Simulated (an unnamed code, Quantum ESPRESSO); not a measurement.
# W2NOS MXene, 1 layer against a metal electrode, part 2 of 5

Wanted: the capacitance of W2NOS MXene, 1 layer by the effective screening medium.

Quantum ESPRESSO 7.5; plane-wave DFT, PBE, GBRV ultrasoft pseudopotentials; geometry by the unnamed code with PAW datasets.

So far: The structure; Relaxation with the unnamed code.

### 3. Self-consistent run: charge -0.0242 e

ESM with bc3 puts vacuum below and a metal electrode at the cell's upper end, z = c/2, which holds the counter charge and sets the zero of potential. tot_charge counts missing electrons, so a negative value adds electrons. The energies and forces that the log prints for charged cells are not used here.

Level of this step: plane-wave DFT, PBE, GBRV ultrasoft pseudopotentials (Quantum ESPRESSO 7.5).

q0.in reads:

```
&control
  prefix = 'q0'
  outdir = './out'
  pseudo_dir = './pseudo'
  calculation = 'scf'
  tprnfor = .true.
/
&system
  ibrav = 0
  nat = 5
  ntyp = 4
  ecutwfc = 40
  ecutrho = 200
  occupations = 'smearing'
  smearing = 'fd'
  degauss = 0.004
  assume_isolated = 'esm'
  esm_bc = 'bc3'
  tot_charge = -0.0242
/
&electrons
  conv_thr = 1e-08
  mixing_beta = 0.4
  electron_maxstep = 120
  mixing_mode = 'local-TF'
/
ATOMIC_SPECIES
  S   32.0600  s_pbe_v1.4.uspp.F.UPF
  W   183.8400  w_pbe_v1.2.uspp.F.UPF
  N   14.0070  n_pbe_v1.2.uspp.F.UPF
  O   15.9990  o_pbe_v1.2.uspp.F.UPF
CELL_PARAMETERS angstrom
  2.94872239565834 -0.00000000000000 -0.00000000000000
  -1.47436119782917 2.55366850334823 0.00000000000000
  -0.00000000000000 0.00000000000000 21.36711137250000
ATOMIC_POSITIONS crystal
  S   0.333333333333 0.666666666667 0.006089096513
  W   0.666666666667 0.333333333333 0.084075595537
  N   0.000000000000 0.000000000000 0.157260517512
  W   0.333333333333 0.666666666667 0.219323670637
  O   0.666666666667 0.333333333333 0.274716291516
K_POINTS automatic
  24 24 1 0 0 0
```

Command:

```
$ OMP_NUM_THREADS=1 mpirun -n 4 pw.x -nk 4 -in q0.in > q0.out
```

The log of the run:

```text
Program PWSCF v.7.5 starts
[citation notice left out]

     Parallel version (MPI & OpenMP), running on       4 processor cores
     Number of MPI processes:                 4
     Threads/MPI process:                     1

     MPI processes distributed on     1 nodes
[...]
Current dimensions of program PWSCF are:
     Max number of different atomic species (ntypx) = 10
     Max number of k-points (npk) =  40000
     Max angular momentum in pseudopotentials (lmaxx) =  4
     Message from routine setup:
     using ibrav=0 with symmetry is DISCOURAGED, use correct ibrav instead

     K-points division:     npool     =       4
     Subspace diagonalization in iterative solution of the eigenvalue problem:
     a serial algorithm will be used

     G-vector sticks info
     --------------------
     sticks:   dense  smooth     PW     G-vecs:    dense   smooth      PW
     Sum         433     349    109                52081    37135    6547

     Using Slab Decomposition

     bravais-lattice index     =            0
     lattice parameter (alat)  =       5.5723  a.u.
     unit-cell volume          =    1085.7775 (a.u.)^3
     number of atoms/cell      =            5
     number of atomic types    =            4
     number of electrons       =        45.02
     number of Kohn-Sham states=           27
     kinetic-energy cutoff     =      40.0000  Ry
     charge density cutoff     =     200.0000  Ry
     scf convergence threshold =      1.0E-08
     mixing beta               =       0.4000
     number of iterations used =            8  local-TF  mixing
     Exchange-correlation= SLA  PW   PBE  PBE
                           (   1   4   3   4   0   0   0)

     Effective Screening Medium Method
     =================================
     Boundary Conditions: Vacuum-Slab-Metal
     total charge in unit cell        =  -0.0242
     grid points for fit at edges     =        4

     celldm(1)=   5.572278  celldm(2)=   0.000000  celldm(3)=   0.000000
     celldm(4)=   0.000000  celldm(5)=   0.000000  celldm(6)=   0.000000

     crystal axes: (cart. coord. in units of alat)
               a(1) = (   1.000000  -0.000000  -0.000000 )
               a(2) = (  -0.500000   0.866025   0.000000 )
               a(3) = (  -0.000000   0.000000   7.246227 )

     reciprocal axes: (cart. coord. in units 2 pi/alat)
               b(1) = (  1.000000  0.577350  0.000000 )
               b(2) = (  0.000000  1.154701  0.000000 )
               b(3) = (  0.000000  0.000000  0.138003 )

     PseudoPot. # 1 for S  read from file:
     ./pseudo/s_pbe_v1.4.uspp.F.UPF
     Pseudo is Ultrasoft + core correction, Zval =  6.0
     Generated by new atomic code, or converted to UPF format
     Using radial grid of  907 points,  6 beta functions with:
                l(1) =   0
                l(2) =   0
                l(3) =   1
                l(4) =   1
                l(5) =   2
                l(6) =   2
     Q(r) pseudized with  8 coefficients,  rinner =    1.300   1.300   1.300
                                                       1.300   1.300

     PseudoPot. # 2 for W  read from file:
     ./pseudo/w_pbe_v1.2.uspp.F.UPF
     Pseudo is Ultrasoft + core correction, Zval = 14.0
     Generated by new atomic code, or converted to UPF format
     Using radial grid of  923 points,  8 beta functions with:
                l(1) =   0
                l(2) =   0
                l(3) =   0
                l(4) =   1
                l(5) =   1
                l(6) =   2
                l(7) =   2
                l(8) =   3
     Q(r) pseudized with  6 coefficients,  rinner =    1.350   1.350   1.350
                                                       1.350   1.350   1.350
                                                       1.350

     PseudoPot. # 3 for N  read from file:
     ./pseudo/n_pbe_v1.2.uspp.F.UPF
     Pseudo is Ultrasoft + core correction, Zval =  5.0
     Generated by new atomic code, or converted to UPF format
     Using radial grid of  729 points,  4 beta functions with:
                l(1) =   0
                l(2) =   0
                l(3) =   1
                l(4) =   1
     Q(r) pseudized with  8 coefficients,  rinner =    0.900   0.900   0.900

     PseudoPot. # 4 for O  read from file:
     ./pseudo/o_pbe_v1.2.uspp.F.UPF
     Pseudo is Ultrasoft + core correction, Zval =  6.0
     Generated by new atomic code, or converted to UPF format
     Using radial grid of  737 points,  5 beta functions with:
                l(1) =   0
                l(2) =   0
                l(3) =   1
                l(4) =   1
                l(5) =   2
     Q(r) pseudized with  8 coefficients,  rinner =    0.900   0.900   0.900
                                                       0.900   0.900

     atomic species   valence    mass     pseudopotential
     S                 6.00    32.06000     S ( 1.00)
     W                14.00   183.84000     W ( 1.00)
     N                 5.00    14.00700     N ( 1.00)
     O                 6.00    15.99900     O ( 1.00)

      6 Sym. Ops. (no inversion) found

   Cartesian axes

     site n.     atom                  positions (alat units)
         1        S      tau(   1) = (  -0.0000000   0.5773503   0.0441230  )
         2        W      tau(   2) = (   0.5000000   0.2886751   0.6092308  )
         3        N      tau(   3) = (   0.0000000   0.0000000   1.1395454  )
         4        W      tau(   4) = (  -0.0000000   0.5773503   1.5892691  )
         5        O      tau(   5) = (   0.5000000   0.2886751   1.9906566  )

     number of k points=    61  Fermi-Dirac smearing, width (Ry)=  0.0040
                       cart. coord. in units 2pi/alat
        k(    1) = (   0.0000000   0.0000000   0.0000000), wk =   0.0034722
        k(    2) = (   0.0000000   0.0481125   0.0000000), wk =   0.0208333
        k(    3) = (   0.0000000   0.0962250   0.0000000), wk =   0.0208333
        k(    4) = (   0.0000000   0.1443376   0.0000000), wk =   0.0208333
        k(    5) = (   0.0000000   0.1924501   0.0000000), wk =   0.0208333
        k(    6) = (   0.0000000   0.2405626   0.0000000), wk =   0.0208333
        k(    7) = (   0.0000000   0.2886751   0.0000000), wk =   0.0208333
        k(    8) = (   0.0000000   0.3367877   0.0000000), wk =   0.0208333
        k(    9) = (   0.0000000   0.3849002   0.0000000), wk =   0.0208333
        k(   10) = (   0.0000000   0.4330127   0.0000000), wk =   0.0208333
[...]
k(   61) = (   0.3333333   0.5773503   0.0000000), wk =   0.0069444

[...]
c_bands:  1 eigenvalues not converged
     c_bands:  1 eigenvalues not converged
[...]
negative rho (up, down):  1.339E-01 0.000E+00

[...]
total energy              =    -394.84733559 Ry
     estimated scf accuracy    <       0.06225146 Ry

     iteration # 11     ecut=    40.00 Ry     beta= 0.40
[...]
c_bands:  1 eigenvalues not converged
[...]
negative rho (up, down):  1.335E-01 0.000E+00

[...]
total energy              =    -394.85908538 Ry
     estimated scf accuracy    <       0.00263261 Ry

     iteration # 12     ecut=    40.00 Ry     beta= 0.40
[...]
c_bands:  1 eigenvalues not converged
     c_bands:  1 eigenvalues not converged
     c_bands:  1 eigenvalues not converged
     c_bands:  1 eigenvalues not converged
     c_bands:  1 eigenvalues not converged
     c_bands:  2 eigenvalues not converged
     c_bands:  1 eigenvalues not converged
     c_bands:  1 eigenvalues not converged
     c_bands:  1 eigenvalues not converged
     c_bands:  1 eigenvalues not converged
     c_bands:  2 eigenvalues not converged
     c_bands:  2 eigenvalues not converged
     c_bands:  1 eigenvalues not converged
     c_bands:  1 eigenvalues not converged
     c_bands:  1 eigenvalues not converged
[...]
negative rho (up, down):  1.335E-01 0.000E+00

[...]
total energy              =    -394.86498965 Ry
     estimated scf accuracy    <       0.02424207 Ry

     iteration # 13     ecut=    40.00 Ry     beta= 0.40
[...]
c_bands:  1 eigenvalues not converged
     c_bands:  1 eigenvalues not converged
     c_bands:  1 eigenvalues not converged
     c_bands:  1 eigenvalues not converged
[...]
negative rho (up, down):  1.333E-01 0.000E+00

[...]
total energy              =    -394.85814399 Ry
     estimated scf accuracy    <       0.01673817 Ry

     iteration # 14     ecut=    40.00 Ry     beta= 0.40
[...]
negative rho (up, down):  1.323E-01 0.000E+00

[...]
total energy              =    -394.86369099 Ry
     estimated scf accuracy    <       0.00716940 Ry

[...]
iteration # 29     ecut=    40.00 Ry     beta= 0.40
[...]
negative rho (up, down):  1.336E-01 0.000E+00

[...]
total energy              =    -394.86332131 Ry
     estimated scf accuracy    <       0.00000851 Ry

     iteration # 30     ecut=    40.00 Ry     beta= 0.40
[...]
negative rho (up, down):  1.336E-01 0.000E+00

[...]
total energy              =    -394.86328508 Ry
     estimated scf accuracy    <       0.00000243 Ry

     iteration # 31     ecut=    40.00 Ry     beta= 0.40
[...]
c_bands:  1 eigenvalues not converged
[...]
negative rho (up, down):  1.336E-01 0.000E+00

[...]
total energy              =    -394.86328750 Ry
     estimated scf accuracy    <       0.00000140 Ry

     iteration # 32     ecut=    40.00 Ry     beta= 0.40
[...]
negative rho (up, down):  1.336E-01 0.000E+00

[...]
total energy              =    -394.86328024 Ry
     estimated scf accuracy    <       0.00000066 Ry

     iteration # 33     ecut=    40.00 Ry     beta= 0.40
[...]
c_bands:  1 eigenvalues not converged
[...]
negative rho (up, down):  1.336E-01 0.000E+00

[...]
total energy              =    -394.86328226 Ry
     estimated scf accuracy    <       0.00000008 Ry

     iteration # 34     ecut=    40.00 Ry     beta= 0.40
[...]
negative rho (up, down):  1.336E-01 0.000E+00

[...]
total energy              =    -394.86328285 Ry
     estimated scf accuracy    <       0.00000008 Ry

     iteration # 35     ecut=    40.00 Ry     beta= 0.40
[...]
negative rho (up, down):  1.336E-01 0.000E+00

[...]
total energy              =    -394.86327898 Ry
     estimated scf accuracy    <       0.00000004 Ry

     iteration # 36     ecut=    40.00 Ry     beta= 0.40
[...]
negative rho (up, down):  1.336E-01 0.000E+00

[...]
End of self-consistent calculation

          k = 0.0000 0.0000 0.0000 (  4689 PWs)   bands (ev):

   -79.0694 -78.3592 -43.3595 -42.9881 -42.9881 -42.7004 -42.2644 -42.2644
   -23.6779 -20.5851 -18.8360 -12.5160 -10.2672  -9.8461  -9.8461  -7.5761
    -7.3633  -7.3633  -5.7255  -5.3209  -5.3209  -4.1728  -4.1728  -3.4100
    -3.4100  -3.2329  -0.3801

          k = 0.0000 0.0481 0.0000 (  4683 PWs)   bands (ev):

   -79.0685 -78.3584 -43.3567 -43.0015 -42.9910 -42.6982 -42.2765 -42.2672
   -23.6606 -20.5707 -18.8162 -12.4761 -10.2758  -9.8349  -9.8258  -7.7760
    -7.3773  -7.2704  -5.7447  -5.4192  -5.3871  -4.1442  -4.0770  -3.4607
    -3.4066  -3.2058  -0.9133

          k = 0.0000 0.0962 0.0000 (  4681 PWs)   bands (ev):

   -79.0661 -78.3560 -43.3490 -43.0406 -42.9994 -42.6922 -42.3119 -42.2752
   -23.6109 -20.5284 -18.7560 -12.3602 -10.3110  -9.7882  -9.7683  -8.1043
    -7.4253  -7.2838  -5.9334  -5.5119  -5.4732  -4.1608  -3.8962  -3.5652
    -3.3477  -3.1172  -1.0817

          k = 0.0000 0.1443 0.0000 (  4679 PWs)   bands (ev):

   -79.0622 -78.3523 -43.3368 -43.1020 -43.0127 -42.6828 -42.3678 -42.2880
   -23.5358 -20.4605 -18.6529 -12.1816 -10.3730  -9.7047  -9.6842  -8.4535
    -7.5256  -7.5150  -6.2326  -5.6086  -5.4297  -4.2763  -3.7813  -3.6809
    -3.1391  -2.9572  -1.1922

          k = 0.0000 0.1925 0.0000 (  4676 PWs)   bands (ev):

   -79.0571 -78.3474 -43.3210 -43.1810 -43.0300 -42.6707 -42.4399 -42.3046
   -23.4457 -20.3698 -18.5048 -11.9670 -10.4332  -9.6434  -9.5916  -8.7705
    -7.9248  -7.6361  -6.5499  -5.6631  -5.4592  -4.3525  -3.8113  -3.6874
    -2.8235  -2.7604  -1.1416

          k = 0.0000 0.2406 0.0000 (  4658 PWs)   bands (ev):

   -79.0512 -78.3417 -43.3048 -43.2691 -43.0500 -42.6567 -42.5226 -42.3238
   -23.3523 -20.2587 -18.3116 -11.7616 -10.4645  -9.7183  -9.5141  -9.0099
    -8.2879  -7.7584  -6.9224  -5.7031  -5.6139  -4.3458  -3.8829  -3.5126
    -2.5674  -2.4810  -0.9163

[...]
the Fermi energy is    -3.5120 ev

!    total energy              =    -394.86326959 Ry
     estimated scf accuracy    <          6.7E-09 Ry
     smearing contrib. (-TS)   =      -0.00190221 Ry
     internal energy E=F+TS    =    -394.86136738 Ry

     The total energy is F=E-TS. E is the sum of the following terms:
     one-electron contribution =  -22877.32803941 Ry
     hartree contribution      =   11430.82761782 Ry
     xc contribution           =    -103.68806081 Ry
     ewald contribution        =   11155.32711502 Ry

     convergence has been achieved in  36 iterations

     negative rho (up, down):  1.336E-01 0.000E+00

     Forces acting on atoms (cartesian axes, Ry/au):

     atom    1 type  1   force =     0.00000000    0.00000000   -0.00007236
     atom    2 type  2   force =     0.00000000    0.00000000   -0.00043258
     atom    3 type  3   force =    -0.00000000   -0.00000000   -0.00291107
     atom    4 type  2   force =     0.00000000    0.00000000   -0.00728607
     atom    5 type  4   force =    -0.00000000   -0.00000000    0.01097380

     Total force =     0.013497     Total SCF correction =     0.000328

[...]
=------------------------------------------------------------------------------=
   JOB DONE.
=------------------------------------------------------------------------------=
[...]
```

Hardware: 4 MPI ranks of Arm Neoverse N1, shared host.

Read from the output:

```
Fermi energy                                                   : -3.512 eV
vacuum line at the lower end of the cell, over the Fermi level : 4.887 eV
slope of the potential above                                   : -0.5805 eV/Å
vacuum line at the upper end of the cell, over the Fermi level : 3.512 eV
```

The potential energy, planar mean oscillates, so the rows of the table below give means over windows of 1 Å about each position, cut where the curve ends. Its maxima inside the range that stand out by 2 % of the span (Å: eV): 0.9: -6.81, 2.8: -5.05, 3.8: -8.65, 7.2: 5.33. Its minima: 0.1: -17.0, 1.8: -15.5, 3.3: -11.6, 4.7: -16.3.

Electrostatic potential energy of an electron; zero at the Fermi level. Potential energy, planar mean against z; means over each step:

```tsv
z (Å)	potential energy, planar mean (eV)
-10	4.89
-9	4.89
-8	4.89
-7	4.89
-6	4.89
-5	4.89
-4	4.89
-3	4.88
-2	4.77
-1	2.35
0	-12.8
1	-9.59
2	-13.4
3	-8.05
4	-11.3
5	-13.9
6	-5.73
7	4.89
8	5.05
9	4.49
10	3.91
```

Routines nest. By routine:

```tsv
routine	calls
PWSCF	1
electrons	1
c_bands	36
cegterg	576
h_psi	4383
fftw	115138
vloc_psi	4383
sum_band	36
calbec	5023
mix_rho	36
add_vuspsi	4383
h_psi:calbec	4383
s_psi	4383
ffts	4360
```

The run needed 36 iterations to bring the estimated error under 1e-08 Ry.

Inside the slab this potential holds the local part of the pseudopotentials, which can be repulsive at the nuclei; only its value in the vacuum has a meaning of its own.

Gauss's law asks for a slope of 180.95 q/A = -0.582 eV/Å in the gap; the run gives -0.580.

(Continued in part 3 of 5.)

[Logs are printed without paths, hosts, clocks, repeated set-up lines and the standing remarks that a program may print on its own settings, such as how far it seeks lower states.]

[Hosts, paths, dates, database ids (printed as entryN), source tags and the programs' standing remarks are cut or masked in the printed files.]

[Maps of the electrostatic potential energy from the unnamed code leave out the sawtooth potential of an applied field or a dipole correction, so their vacuum need not be flat; planar profiles and work functions include it.]
